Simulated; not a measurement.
# Squeezing and shearing random wurtzite alloy of AlN and GaN (72 atoms): runs compared

Aim: relax random wurtzite alloy of AlN and GaN (72 atoms), then change its volume and shape to read moduli from the stress.

Computed with an electronic-structure code: Kohn-Sham DFT, PBE, PAW (set soft_2), plane waves.

### Step 1. The cell as built

The cell holds 72 atoms: 27 Ga, 36 N and 9 Al. Cell: a = 9.509 Å, b = 9.509 Å, c = 10.268 Å, α = 90.0°, β = 90.0°, γ = 120.0°. It derives from AlN (wurtzite) and GaN, repeated 3×3×2. Wurtzite AlN, 3 x 3 x 2 conventional cells, 27 of 36 Al sites given to Ga at random (x = 0.750), lattice by Vegard's rule (a = 3.17 Å, c = 5.134 Å); not relaxed, displaced by a Gaussian of 0.02 Å.

Limits known from the start: The Brillouin zone is sampled at Γ only.

### Step 2. The reference run

The reference is a single point at the end of the relaxation.

Every strained cell starts from the geometry of this run, and its atoms are relaxed with the cell held.

Its input, with most atom lines left out:

```yaml
crystal:
  lattice:
    - [9.60844, 6.0e-05, 0.00016]
    - [-4.80416, 8.3216, -0.00024]
    - [0.00017, -0.00021, 10.33862]
  atoms:
    - { symbol: Ga, position: [0.00222, 0.00164, 0.00104] }
    - { symbol: "N", position: [0.1108, 0.22314, 0.06666] }
    - { symbol: Al, position: [0.11278, 0.22295, 0.25081] }
    - { symbol: "N", position: [0.00632, 0.00368, 0.30714] }
    - { symbol: Ga, position: [0.00155, 0.00179, 0.49879] }
    - { symbol: "N", position: [0.11203, 0.22268, 0.56629] }
    - { symbol: Al, position: [0.11171, 0.22364, 0.75102] }
    [... atom lines 8 to 72 left out ...]
kpoints:
  mp_grid: { grid: [1, 1, 1] }
hamiltonian:
  xc: pbe
scf:
  occupations: { method: gaussian, width: 0.05 }
output:
  forces: true
  stress: true
  populations: intrinsic
  dos:
    method: { smearing: { sigma: 0.15 } }
    de: 0.1
    projected: { site_lists: { Al: [Al], Ga: [Ga], "N": ["N"] } }
  eigenvalues: true
  write_density: true
  write_potential: true
  volumetric_format: npy
  elf: true
```

| Quantity | Value |
| --- | --- |
| free energy per atom | -1678.4299 eV/atom |
| r.m.s. force component | 0.00068 eV/Å |
| pressure | 0.0006887 GPa |

Filled and empty levels are parted by 2.21 eV at Γ alone; the mesh holds the band edges only if they fold onto it, so the gap at this level can be narrower or closed, while semilocal functionals tend to narrow gaps against experiment.

### Step 3. The runs

Each row is one run, on 4 threads of Arm Neoverse V1, shared host. The free energy is the program's total, comparable only between runs with the same functional, potentials and atoms.

```csv
run,atoms,outcome,"ionic steps, all passes",free energy (eV),time,host memory (GiB)
Single point at the start,72,converged,-,-120845.066,8.4 s,1.1
Cell and atoms relaxed,72,converged,7,-120846.956,55 s,1.2
Single point at the relaxed geometry,72,converged,-,-120846.956,14 s,1.2
Volume -3 %,72,converged,2,-120846.529,18 s,1.1
Volume +3 %,72,converged,2,-120846.564,21 s,1.2
Volume -6 %,72,converged,2,-120845.116,19 s,1.1
Volume +6 %,72,converged,2,-120845.469,20 s,1.2
Volume -10 %,72,converged,3,-120841.414,27 s,1.1
Stretched by 1 % along x,72,converged,3,-120846.874,29 s,1.2
Compressed by 1 % along x,72,converged,3,-120846.873,28 s,1.2
Sheared by 2 % in xy,72,converged,3,-120846.845,28 s,1.2
```

In some runs the program notes that the SCF threshold is loose for the stress.

### Step 4. Pressure against volume

Atoms are relaxed at each volume, in the scaled cell.

```csv
volume change (%),volume (Å³/atom),energy change (meV/atom),pressure (GPa),largest move on relaxing (Å),bonds,gap (eV)
-10,10.333,76.97,23.55,0.01,144,2.96
-6,10.792,25.55,12.65,0.00,144,2.65
-3,11.137,5.93,5.83,0.00,144,2.43
+0,11.481,0.00,0.00,-,144,2.21
+3,11.826,5.45,-4.97,0.00,144,2.01
+6,12.170,20.66,-9.19,0.00,144,1.81
```

### Step 5. Uniaxial strain and shear

Stress (GPa, compression positive) less that of the relaxed cell, atoms relaxed:

```csv
strain,xx,yy,zz,xy,energy change (meV/atom)
stretched by 1 % along x,-3.327,-1.124,-0.826,0.000,1.14
compressed by 1 % along x,3.484,1.199,0.870,0.000,1.15
sheared by 2 % in xy,-0.038,0.060,-0.012,-2.243,1.53
```

### Step 6. Outcome

The bulk modulus, from the slope of pressure against ln V over the three points nearest the relaxed volume, is 180 GPa; a quadratic over all points gives a pressure derivative of about 4.5. The gap goes from 2.96 eV at the smallest volume to 1.81 eV at the largest, -7.0 eV per unit of ln V by a straight line, on the run's k-points. In the Cartesian axes of the cell, finite differences give C11 = 341, C12 = 116, C13 = 84.8 and C66 = 112 GPa (the shear of 2 % is the engineering strain, εxy = 0.01).

**Limits.** Strains are finite and relaxations stop at the force tolerance of the input, which can leave moduli too stiff; they are those of a static cell at zero temperature. Volumes are changed with the cell's shape held, so in an anisotropic solid the modulus lies over the one under free hydrostatic load. The program notes that the SCF threshold of the relaxations is loose for the stress. The host structure and its lattice constant were typed by rule, without a check against the phase diagram.

The DFT runs together took 4.5 min of wall time.

[Logs are printed without paths, hosts, clocks, repeated set-up lines and the standing remarks that a program may print on its own settings, such as how far it seeks lower states.]

[Hosts, paths, dates, database ids (printed as entryN), source tags and the programs' standing remarks are cut or masked in the printed files.]
